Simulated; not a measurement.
# Changing one interface of W/SiC/NbN, part 4 of 7

The clean W/SiC/NbN junction against two with a changed interface. The lower electrode is W bcc(001), the upper one NbN rock salt(001); the barrier is SiC zinc blende(001) (Si and Si faces). In the first transport cell, after relaxation, the nearest pair of electrode and barrier is W–Si at 2.66 Å, at a slant, at the lower face and N–Si at 3.25 Å, at a slant, at the upper one. Added layers are forced onto the same net, whatever their own spacing. All share a net of side 3.134 Å, which strains the lower electrode by -1.1 %, the upper one by +0.3 % and the barrier by +1.2 %, against typed lattice constants near PBE's. The first steps treat the bulk electrodes alone.

PBE DFT, plane waves, PAW files (the session's first sound run).

So far, transmission at the Fermi level (a spin, zone mean): step 5 (T(E) of the junction, inserted clean, atomic planes in the barrier 9) 0.00380; step 6 (conductance on a fine mesh, inserted clean, atomic planes in the barrier 9) 0.00751.

## 7. Relaxing the interfaces, 22 atoms, inserted 1 monolayer of Zn at the left face

This step: PBE DFT, plane waves, PAW files.

System of this step: W/1 monolayer of Zn/SiC/NbN. The cell holds 22 atoms: 4 W, 1 Zn, 5 Si, 4 C, 4 N and 4 Nb. Its edges and angles: a = 3.134 Å, b = 3.134 Å, c = 41.373 Å, α = 90.0°, β = 90.0°, γ = 90.0°. Vacuum lies along c.

The new interface needs a relaxation of its own, since bond lengths at the faces set the dipole and the overlap. A short slab in vacuum serves: only the barrier and the layers next to it are taken over, and later cells can add or drop layers in the barrier's middle. The dipole correction removes the field that unlike faces would set up across the vacuum.

input.yaml

```yaml
crystal:
  lattice:
    - [3.134, 0.0, 0.0]
    - [0.0, 3.134, 0.0]
    - [0.0, 0.0, 41.3725250617]
  atoms:
    - { symbol: W, position: [0.5, 0.5, 0.1933650409] }
    - { symbol: W, position: [0.0, 0.0, 0.2319800395] }
    - { symbol: W, position: [0.5, 0.5, 0.2705950382] }
    - { symbol: W, position: [0.0, 0.0, 0.3092100369] }
    - { symbol: Zn, position: [0.5, 0.5, 0.3540471877] }
    - { symbol: Si, position: [0.0, 0.0, 0.3806348808] }
    - { symbol: C, position: [0.5, 0.0, 0.4068811534] }
    - { symbol: Si, position: [0.5, 0.5, 0.433127426] }
    - { symbol: C, position: [0.0, 0.5, 0.4593736987] }
    - { symbol: Si, position: [0.0, 0.0, 0.4856199713] }
    - { symbol: C, position: [0.5, 0.0, 0.5118662439] }
    - { symbol: Si, position: [0.5, 0.5, 0.5381125165] }
    - { symbol: C, position: [0.0, 0.5, 0.5643587891] }
    - { symbol: Si, position: [0.0, 0.0, 0.5906050618] }
    - { symbol: "N", position: [0.5, 0.0, 0.6466919191] }
    - { symbol: Nb, position: [0.0, 0.5, 0.6466919191] }
    - { symbol: "N", position: [0.0, 0.5, 0.7000062658] }
    - { symbol: Nb, position: [0.5, 0.0, 0.7000062658] }
    - { symbol: "N", position: [0.5, 0.0, 0.7533206125] }
    - { symbol: Nb, position: [0.0, 0.5, 0.7533206125] }
    - { symbol: "N", position: [0.0, 0.5, 0.8066349591] }
    - { symbol: Nb, position: [0.5, 0.0, 0.8066349591] }
kpoints:
  mp_grid: { grid: [8, 8, 1] }
scf:
  occupations: { method: fermi_dirac, width: 0.1 }
  max_iter: 150
hamiltonian:
  xc: pbe
efield:
  axis: 3
  dipole_correction: true
relax:
  f_tol: 0.04
  max_steps: 60
output:
  forces: true
```

Run with:

```bash
dft run input.yaml --threads 4 --pin off --max-ram 12288MiB --backend cpu --events-out ev --progress --plain --runs-dir out
```

Numbers of over 12 decimals in the logs are rounded to 6 here.

The program printed:

```text
[...]
Crystal: 22 atoms, lattice volume = 406.359 Å³
Basis set: ecut = 420 eV, 8003 PW (Γ), exchange–correlation on 48×48×576 points (8 copies of the dense FFT grid, shifted against one another)
Bands: 110, of which v1, the nominal top of the filled ones, is band 88 counted from 1 (87 counted from 0)
Symmetry: 4 space group operations
[...]
k-points: 25 of 64
[...]
SCF iter   1: F=—  HF=-68787.748527 eV  |F-HF|=—  |Δ(HF+E_count)|=         —  Δρ=1.14e-2  dr2=5.30e1  ethr=1.77e-3  p=0.036 e·Å  D=1.62e-2 V/Å  ΔV_dip=-0.67 eV  dr2_dipole=6.93e1  V_vac-E_F(+/−)=3.60/4.27 eV  ⟨swp⟩=9.4  Hψ=14440  notcnv=0
[...]
SCF iter   7: F=-68787.494576 eV  HF=-68787.494584 eV  |F-HF|=7.48e-6  |Δ(HF+E_count)|=   5.15e-6  Δρ=2.41e-5  dr2=8.10e-6  ethr=2.27e-8  p=0.057 e·Å  D=2.56e-2 V/Å  ΔV_dip=-1.06 eV  dr2_dipole=1.80e-6  V_vac-E_F(+/−)=3.09/4.15 eV  ⟨swp⟩=5.3  Hψ=9451  notcnv=0
[...]
SCF 1 converged in 7 iterations: F = -68787.494576 eV  dr2 = 8.10e-6
[...]
relax step   1: F+E_penalty+E_count = -68787.49457631 eV  Δ(F+E_penalty+E_count) = +0.000e0 eV  max|allowed force component| = 2.716e0 eV/Å  Δτ_max = 0.0000 Å  (7 SCF iters, dr2 threshold 4.00e-5 eV, accepted)
[...]
SCF iter   1: F=—  HF=-68788.850272 eV  |F-HF|=—  |Δ(HF+E_count)|=         —  Δρ=1.31e-2  dr2=7.27e0  ethr=3.10e-3  p=0.057 e·Å  D=2.56e-2 V/Å  ΔV_dip=-1.06 eV  dr2_dipole=3.64e0  V_vac-E_F(+/−)=3.16/4.22 eV  ⟨swp⟩=5.7  Hψ=8469  notcnv=0  defer=1
[...]
SCF iter   7: F=-68788.651531 eV  HF=-68788.651547 eV  |F-HF|=1.59e-5  |Δ(HF+E_count)|=   1.87e-7  Δρ=4.01e-5  dr2=1.60e-5  ethr=5.68e-8  p=0.062 e·Å  D=2.74e-2 V/Å  ΔV_dip=-1.13 eV  dr2_dipole=8.50e-6  V_vac-E_F(+/−)=2.91/4.05 eV  ⟨swp⟩=3.2  Hψ=10443  notcnv=0
[...]
SCF 2 converged in 7 iterations: F = -68788.651531 eV  dr2 = 1.60e-5
[...]
relax step   2: F+E_penalty+E_count = -68788.65153069 eV  Δ(F+E_penalty+E_count) = -1.157e0 eV  max|allowed force component| = 1.418e0 eV/Å  Δτ_max = 0.1946 Å  (7 SCF iters, dr2 threshold 1.00e-4 eV, accepted)
SCF iter   1: F=—  HF=-68789.213620 eV  |F-HF|=—  |Δ(HF+E_count)|=         —  Δρ=1.31e-2  dr2=5.85e0  ethr=3.10e-3  p=0.062 e·Å  D=2.74e-2 V/Å  ΔV_dip=-1.13 eV  dr2_dipole=4.31e0  V_vac-E_F(+/−)=2.89/4.03 eV  ⟨swp⟩=5.5  Hψ=7986  notcnv=0  defer=7
[...]
SCF iter   6: F=-68789.004078 eV  HF=-68789.004106 eV  |F-HF|=2.81e-5  |Δ(HF+E_count)|=   5.45e-5  Δρ=6.84e-5  dr2=4.53e-5  ethr=5.68e-8  p=0.049 e·Å  D=2.20e-2 V/Å  ΔV_dip=-0.91 eV  dr2_dipole=1.28e-5  V_vac-E_F(+/−)=3.13/4.03 eV  ⟨swp⟩=4.0  Hψ=11615  notcnv=0
SCF 3 converged in 6 iterations: F = -68789.004078 eV  dr2 = 4.53e-5
relax step   3: F+E_penalty+E_count = -68789.00407808 eV  Δ(F+E_penalty+E_count) = -3.525e-1 eV  max|allowed force component| = 6.145e-1 eV/Å  Δτ_max = 0.1957 Å  (6 SCF iters, dr2 threshold 1.00e-4 eV, accepted)
[... from here on, the SCF cycles and remarks between the steps are left out ...]
relax step   4: F+E_penalty+E_count = -68789.10568988 eV  Δ(F+E_penalty+E_count) = -1.016e-1 eV  max|allowed force component| = 3.612e-1 eV/Å  Δτ_max = 0.1901 Å  (7 SCF iters, dr2 threshold 7.09e-5 eV, accepted)
relax step   5: F+E_penalty+E_count = -68789.10210004 eV  Δ(F+E_penalty+E_count) = +3.590e-3 eV  max|allowed force component| = 6.987e-1 eV/Å  Δτ_max = 0.1577 Å  (7 SCF iters, dr2 threshold 2.45e-5 eV, rejected (line search))
relax step   6: F+E_penalty+E_count = -68789.13017047 eV  Δ(F+E_penalty+E_count) = -2.448e-2 eV  max|allowed force component| = 1.529e-1 eV/Å  Δτ_max = 0.0788 Å  (9 SCF iters, accepted)
relax step   7: F+E_penalty+E_count = -68789.15062176 eV  Δ(F+E_penalty+E_count) = -2.045e-2 eV  max|allowed force component| = 2.492e-1 eV/Å  Δτ_max = 0.0976 Å  (7 SCF iters, dr2 threshold 4.19e-6 eV, accepted)
relax step   8: F+E_penalty+E_count = -68789.15493630 eV  Δ(F+E_penalty+E_count) = -4.315e-3 eV  max|allowed force component| = 2.628e-1 eV/Å  Δτ_max = 0.1127 Å  (7 SCF iters, dr2 threshold 1.11e-5 eV, accepted)
relax step   9: F+E_penalty+E_count = -68789.16060258 eV  Δ(F+E_penalty+E_count) = -5.666e-3 eV  max|allowed force component| = 1.472e-1 eV/Å  Δτ_max = 0.0777 Å  (5 SCF iters, dr2 threshold 6.91e-5 eV, accepted)
relax step  10: F+E_penalty+E_count = -68789.16271577 eV  Δ(F+E_penalty+E_count) = -2.113e-3 eV  max|allowed force component| = 1.190e-1 eV/Å  Δτ_max = 0.0314 Å  (6 SCF iters, dr2 threshold 6.79e-6 eV, accepted)
relax step  11: F+E_penalty+E_count = -68789.16457555 eV  Δ(F+E_penalty+E_count) = -1.860e-3 eV  max|allowed force component| = 2.074e-2 eV/Å  Δτ_max = 0.0184 Å  (5 SCF iters, dr2 threshold 4.44e-6 eV, accepted)
[...]
SCF iter   4: F=-68789.164577 eV  HF=-68789.164577 eV  |F-HF|=3.06e-8  |Δ(HF+E_count)|=   2.43e-8  Δρ=2.24e-6  dr2=3.88e-8  ethr=5.68e-11  p=0.047 e·Å  D=2.11e-2 V/Å  ΔV_dip=-0.87 eV  dr2_dipole=2.31e-13  V_vac-E_F(+/−)=3.17/4.05 eV  ⟨swp⟩=3.6  Hψ=10637  notcnv=0
[...]
SCF 12 converged in 4 iterations: F = -68789.164577 eV  dr2 = 3.88e-8
relax step  12: F+E_penalty+E_count = -68789.16457743 eV  Δ(F+E_penalty+E_count) = -1.878e-6 eV  max|allowed force component| = 2.084e-2 eV/Å  Δτ_max = 0.0000 Å  (4 SCF iters, accepted)
SCF converged after 4 iterations
Free energy (F): -68789.164577 eV
[...]
Internal energy: -68788.862332 eV  (E = F + TS)
E sigma→0 (E₀):  -68789.013455 eV
Entropy (-TS):   -0.302245 eV (-13.738 meV/atom)
Fermi energy:    9.414324 eV
Dipole field:    D = 0.021123 V/Å  (p = 0.047435 e·Å, saw-weighted, corrected)
Work function:   Φ+ = 3.1721 eV   Φ− = 4.0459 eV
[...]
--- Forces (eV/Å), atoms counted from 1 ---
  atom   1  W      0.00000000     0.00000000    -0.00082553
  atom   2  W      0.00000000     0.00000000     0.00044260
  atom   3  W      0.00000000     0.00000000    -0.00604825
  atom   4  W      0.00000000     0.00000000     0.02083981
  atom   5  Zn     0.00000000     0.00000000    -0.01036134
  atom   6  Si     0.00000000     0.00000000    -0.00972119
  atom   7  C      0.00000000     0.00000000     0.01150821
  atom   8  Si     0.00000000     0.00000000     0.00287178
  atom   9  C      0.00000000     0.00000000    -0.00129715
  atom  10  Si     0.00000000     0.00000000    -0.00002046
  atom  11  C      0.00000000     0.00000000     0.00156135
  atom  12  Si     0.00000000     0.00000000     0.00407734
  atom  13  C      0.00000000     0.00000000     0.00178761
  atom  14  Si     0.00000000     0.00000000    -0.00212790
  atom  15  N      0.00000000     0.00000000    -0.01101108
  atom  16  Nb     0.00000000     0.00000000    -0.00611663
  atom  17  N      0.00000000     0.00000000    -0.00266005
  atom  18  Nb     0.00000000     0.00000000     0.01050470
  atom  19  N      0.00000000     0.00000000    -0.01303103
  atom  20  Nb     0.00000000     0.00000000    -0.00400702
  atom  21  N      0.00000000     0.00000000     0.00139814
  atom  22  Nb     0.00000000     0.00000000     0.01227231
  max |Σ_I F_I| component: 3.62e-5 eV/Å
--- Relaxed structure (12 steps of the walk, 11 accepted, 0 SCFs on fresh bases) ---
  F+E_penalty+E_count = -68789.16457743 eV   max|allowed force component| = 2.084e-2 eV/Å
  atoms:
    - { symbol: W, position: [0.5, 0.5, 0.192977] }
    - { symbol: W, position: [0.0, 0.0, 0.227021] }
    - { symbol: W, position: [0.5, 0.5, 0.268097] }
    - { symbol: W, position: [0.0, 0.0, 0.304387] }
    - { symbol: Zn, position: [0.5, 0.5, 0.338668] }
    - { symbol: Si, position: [0.0, 0.0, 0.373555] }
    - { symbol: C, position: [0.5, 0.0, 0.401240] }
    - { symbol: Si, position: [0.5, 0.5, 0.427867] }
    - { symbol: C, position: [0.0, 0.5, 0.453825] }
    - { symbol: Si, position: [0.0, 0.0, 0.480365] }
    - { symbol: C, position: [0.5, 0.0, 0.506346] }
    - { symbol: Si, position: [0.5, 0.5, 0.532822] }
    - { symbol: C, position: [0.0, 0.5, 0.558663] }
    - { symbol: Si, position: [0.0, 0.0, 0.585860] }
    - { symbol: N, position: [0.5, 0.0, 0.654958] }
    - { symbol: Nb, position: [0.0, 0.5, 0.656030] }
    - { symbol: N, position: [0.0, 0.5, 0.710356] }
    - { symbol: Nb, position: [0.5, 0.0, 0.706450] }
    - { symbol: N, position: [0.5, 0.0, 0.762647] }
    - { symbol: Nb, position: [0.0, 0.5, 0.765848] }
    - { symbol: N, position: [0.0, 0.5, 0.821499] }
    - { symbol: Nb, position: [0.5, 0.0, 0.813604] }
```

It took 5.6 min on 4 threads of Arm Neoverse V1, shared host; peak memory 1.7 GiB.

Step by step:

```tsv
step	energy less that of the first step (eV)	largest force component (eV/Å)
1	0.0000	2.7163
2	-1.1570	1.4181
3	-1.5095	0.6145
4	-1.6111	0.3612
5	-1.6075	0.6987
6	-1.6356	0.1529
7	-1.6560	0.2492
8	-1.6604	0.2628
9	-1.6660	0.1472
10	-1.6681	0.1190
11	-1.6700	0.0207
12	-1.6700	0.0208
```

Relaxation step 5 was tried and not accepted.

The run keeps the 4 symmetry operations that it works with, so distortions that break them were not tested.

The atoms that moved most (Å):

```tsv
atom	dx	dy	dz	length
Zn5	0.000	0.000	-0.636	0.636
N21	0.000	0.000	0.615	0.615
Nb20	0.000	0.000	0.518	0.518
N17	0.000	0.000	0.428	0.428
Nb16	0.000	0.000	0.386	0.386
N19	0.000	0.000	0.386	0.386
N15	0.000	0.000	0.342	0.342
Si6	0.000	0.000	-0.293	0.293
```

This step gave:

- free energy: -68789.1646 eV
- Fermi energy: 9.414 eV

The largest force component on a free atom ends at 0.021 eV/Å. At one or more of this run's solves the program warned of density in the dipole ramp over its bound, where dipole, forces and levels can be off.

(Continued in part 5 of 7.)

[Logs are printed without paths, hosts, clocks, repeated set-up lines and the standing remarks that a program may print on its own settings, such as how far it seeks lower states.]

[Hosts, paths, dates, database ids (printed as entryN), source tags and the programs' standing remarks are cut or masked in the printed files.]
